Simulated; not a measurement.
# Pd/AlN/Re: the effect of an inserted layer, part 7 of 7

The clean Pd/AlN/Re junction against two with a changed interface. The lower electrode is Pd fcc(111), the upper one Re hcp(0001); the barrier is AlN rock salt(111) (N and N faces). In the first transport cell, after relaxation, the nearest pair of electrode and barrier is Pd–N at 1.93 Å, along the normal, at the lower face and Re–N at 1.86 Å, along the normal, at the upper one. Added layers are forced onto the same net, whatever their own spacing. All share a net of side 2.786 Å, which strains the lower electrode by +0.0 %, the upper one by +0.6 % and the barrier by -3.2 %, against typed lattice constants near PBE's. The first steps treat the bulk electrodes alone.

PBE DFT, plane waves, PAW files (the session's first sound run).

So far, transmission at the Fermi level (a spin, zone mean): step 5 (T(E) of the junction, inserted clean, atomic planes in the barrier 9) 0.00443; step 6 (conductance on a fine mesh, inserted clean, atomic planes in the barrier 9) 0.00694; step 11 (the open system: T(E), inserted 1 monolayer of La at the left face, gap between …) 0.00237; step 12 (conductance on a fine mesh, inserted 1 monolayer of La at the left face, gap …) 0.00484.

## Step 13: A repeat with changed settings

This step: PBE DFT, plane waves, PAW files; ballistic transmission by layer matching between semi-infinite leads; changed: output.transmission.kmesh = [14, 14].

System of this step: Pd/AlN/Re. The cell holds 28 atoms: 8 Pd, 5 N, 4 Al and 11 Re. Its edges and angles: a = 2.786 Å, b = 2.786 Å, c = 65.562 Å, α = 90.0°, β = 90.0°, γ = 120.0°. Regions: left electrode, 8 atoms (8 Pd); barrier, 9 atoms (5 N and 4 Al); right electrode, 11 atoms (11 Re). Vacuum lies along c.

This run repeats an earlier one, its twin (the spectrum run, 9 atomic planes between the electrodes, clean), with one setting changed (output.transmission.kmesh; files written aside). It is meant to test whether the mesh across the current is converged. Where the input is shown as a difference, that is against the step before, not the twin.

input.yaml

```yaml
crystal:
  lattice:
    - [2.786, 0.0, 0.0]
    - [-1.393, 2.4127467749, 0.0]
    - [0.0, 0.0, 65.5618676453]
  atoms:
    - { symbol: Pd, position: [0.66666667, 0.33333333, 0.1067693806] }
    - { symbol: Pd, position: [0.0, 0.0, 0.1415605411] }
    - { symbol: Pd, position: [0.33333333, 0.66666667, 0.1763517016] }
    - { symbol: Pd, position: [0.66666667, 0.33333333, 0.2111428621] }
    - { symbol: Pd, position: [0.0, 0.0, 0.2459340226] }
    - { symbol: Pd, position: [0.33333333, 0.66666667, 0.2807251831] }
    - { symbol: Pd, position: [0.66666667, 0.33333333, 0.3155163436] }
    - { symbol: Pd, position: [0.0, 0.0, 0.3503956463] }
    - { symbol: "N", position: [0.0, 0.0, 0.3798420202] }
    - { symbol: Al, position: [0.33333333, 0.66666667, 0.3960554312] }
    - { symbol: "N", position: [0.66666667, 0.33333333, 0.4148973883] }
    - { symbol: Al, position: [0.0, 0.0, 0.4325944995] }
    - { symbol: "N", position: [0.33333333, 0.66666667, 0.4509057763] }
    - { symbol: Al, position: [0.66666667, 0.33333333, 0.4686791587] }
    - { symbol: "N", position: [0.0, 0.0, 0.4868787019] }
    - { symbol: Al, position: [0.33333333, 0.66666667, 0.5049094352] }
    - { symbol: "N", position: [0.66666667, 0.33333333, 0.5222221997] }
    - { symbol: Re, position: [0.66666667, 0.33333333, 0.5505342529] }
    - { symbol: Re, position: [0.0, 0.0, 0.5864213637] }
    - { symbol: Re, position: [0.66666667, 0.33333333, 0.620511281] }
    - { symbol: Re, position: [0.0, 0.0, 0.6546011983] }
    - { symbol: Re, position: [0.66666667, 0.33333333, 0.6886911156] }
    - { symbol: Re, position: [0.0, 0.0, 0.7227810329] }
    - { symbol: Re, position: [0.66666667, 0.33333333, 0.7568709502] }
    - { symbol: Re, position: [0.0, 0.0, 0.7909608675] }
    - { symbol: Re, position: [0.66666667, 0.33333333, 0.8250507848] }
    - { symbol: Re, position: [0.0, 0.0, 0.8591407021] }
    - { symbol: Re, position: [0.66666667, 0.33333333, 0.8932306194] }
kpoints:
  mp_grid: { grid: [12, 12, 1] }
scf:
  occupations: { method: fermi_dirac, width: 0.1 }
  max_iter: 150
hamiltonian:
  xc: pbe
output:
  transmission:
    kmesh: [14, 14]
    e_range: [-2, 3]
    de: 0.1
    leads: [[3, 4], [22, 24]]
  dos: { projected: true, e_range: [-6, 5], de: 0.05 }
  write_potential: true
  write_density: true
  volumetric_format: npy
```

The run is started by

```
$ dft run input.yaml --threads 4 --pin off --max-ram 10240MiB --backend cpu --events-out ev --progress --plain --runs-dir out
```

Numbers of over 12 decimals in the logs are rounded to 6 here.

Log:

```text
[...]
Crystal: 28 atoms, lattice volume = 440.701 Å³
Basis set: ecut = 420 eV, 8715 PW (Γ)
Bands: 208, of which v1, the nominal top of the filled ones, is band 173 counted from 1 (172 counted from 0)
Symmetry: 6 space group operations
[...]
k-points: 19 of 144 (time reversal used)
[...]
SCF iter   1: F=—  HF=-179408.130510 eV  |F-HF|=—  |Δ(HF+E_count)|=         —  Δρ=3.97e-2  dr2=8.62e2  ethr=1.77e-3  ⟨swp⟩=7.3  Hψ=16469  notcnv=0  defer=76
[...]
SCF iter  13: F=-179406.936471 eV  HF=-179406.936471 eV  |F-HF|=1.84e-8  |Δ(HF+E_count)|=   2.27e-9  Δρ=1.41e-6  dr2=2.06e-8  ethr=2.89e-11  ⟨swp⟩=2.0  Hψ=7264  notcnv=0
SCF 1 converged in 13 iterations: F = -179406.936471 eV  dr2 = 2.06e-8
[...]
transmission: 147 of 1464 steps passed
transmission: 293 of 1464 steps passed
[...]
transmission: 1464 of 1464 steps passed
[...]
SCF converged after 13 iterations
Free energy (F): -179406.936471 eV
[...]
Internal energy: -179406.072441 eV  (E = F + TS)
E sigma→0 (E₀):  -179406.504456 eV
Entropy (-TS):   -0.864030 eV (-30.858 meV/atom)
Fermi energy:    14.982099 eV
[...]
--- Band table (eV; the first three rows and the last of 19) ---
  k-point 0: bands = [... 169 lower, 14.2361, 14.2361, 14.3288, 14.3288, 14.4070, 14.4070, 14.4852, 14.6615, ... 31 higher]
  k-point 1: bands = [... 169 lower, 14.1676, 14.2123, 14.2267, 14.3025, 14.3573, 14.4107, 14.4725, 14.4875, ... 31 higher]
  k-point 2: bands = [... 169 lower, 14.2670, 14.3107, 14.3621, 14.4307, 14.4321, 14.4355, 14.5469, 14.6049, ... 31 higher]
  k-point 18: bands = [... 169 lower, 14.8445, 14.8587, 14.9097, 14.9587, 15.0478, 15.4379, 15.7408, 16.0316, ... 31 higher]
--- Transmission ---
  basis      : 61 plane waves across, 61 finite elements along
  points     : 24, standing for a mesh of 14 x 14
[...]
channels       : 1.413265e0 a spin
[...]
slowest decay  : 0.1355 /Å at (0.3571, 0.2857)
[...]
channels       : 1.244898e0 a spin
[...]
junction   : crystal 0 to crystal 1, 15.68 to 44.73 Å
    transmission   : 1.080370e-2 a spin
[...]
```

Run time: 2.8 min. Hardware: 4 threads of Arm Neoverse V1, shared host; peak memory 3.2 GiB; 10 min of CPU time.

Residual by cycle:

cycle, log10 residual and a bar from the least value:
```
        1        2.9 ##############################
        2        2.0 ###########################
        3        0.2 ######################
        4       -1.1 ###################
        5       -2.3 ###############
        6       -2.8 ##############
        8       -3.9 ###########
        9       -5.2 #######
       10       -5.8 #####
       11       -6.4 ####
       12       -6.9 ##
       13       -7.7
```

The run finished with changed settings (output.transmission.kmesh = [14, 14]); it serves as a test.

The transmission at the Fermi level, both spins, is 0.0216 against 0.00885 in the twin: a factor of 2.4.

Side by side:

```
                                           quantity  this run  sound run  difference
transmission at the Fermi level (a spin, zone mean)  0.010804  0.0044268     0.00638
                         channels of the lower lead    1.4133     1.3364      0.0768
                         channels of the upper lead    1.2449     1.2963     -0.0514
```

The two runs differ clearly in the transmission at the Fermi level (a spin, zone mean): 0.0108 against 0.00443.

## Step 14: What came out

* conductance, clean: 1.0e13 S/m²
* conductance, 1 monolayer of La at the left face: 4.4e12 S/m²

In words: With 1 monolayer of La at the left face the conductance is 0.42 times that of the clean junction, a change inside the error estimates. The program's largest error estimate on these conductances is 275 %, from the leads' potential steps, in the run that gave 4.4e12 S/m², so that value may be off by a large factor, and what is derived from it shares the doubt. In 2 of these 2 runs a lead's potential steps by more than 25 meV, which the program flags as too much. No spin-orbit coupling, phonons, disorder or image charges enter; the interfaces are ordered, one cell wide and lattice-matched by strain. Semilocal gaps are too small, which can bring a band edge of the barrier nearer to the Fermi level than it is.

[Logs are printed without paths, hosts, clocks, repeated set-up lines and the standing remarks that a program may print on its own settings, such as how far it seeks lower states.]

[Hosts, paths, dates, database ids (printed as entryN), source tags and the programs' standing remarks are cut or masked in the printed files.]
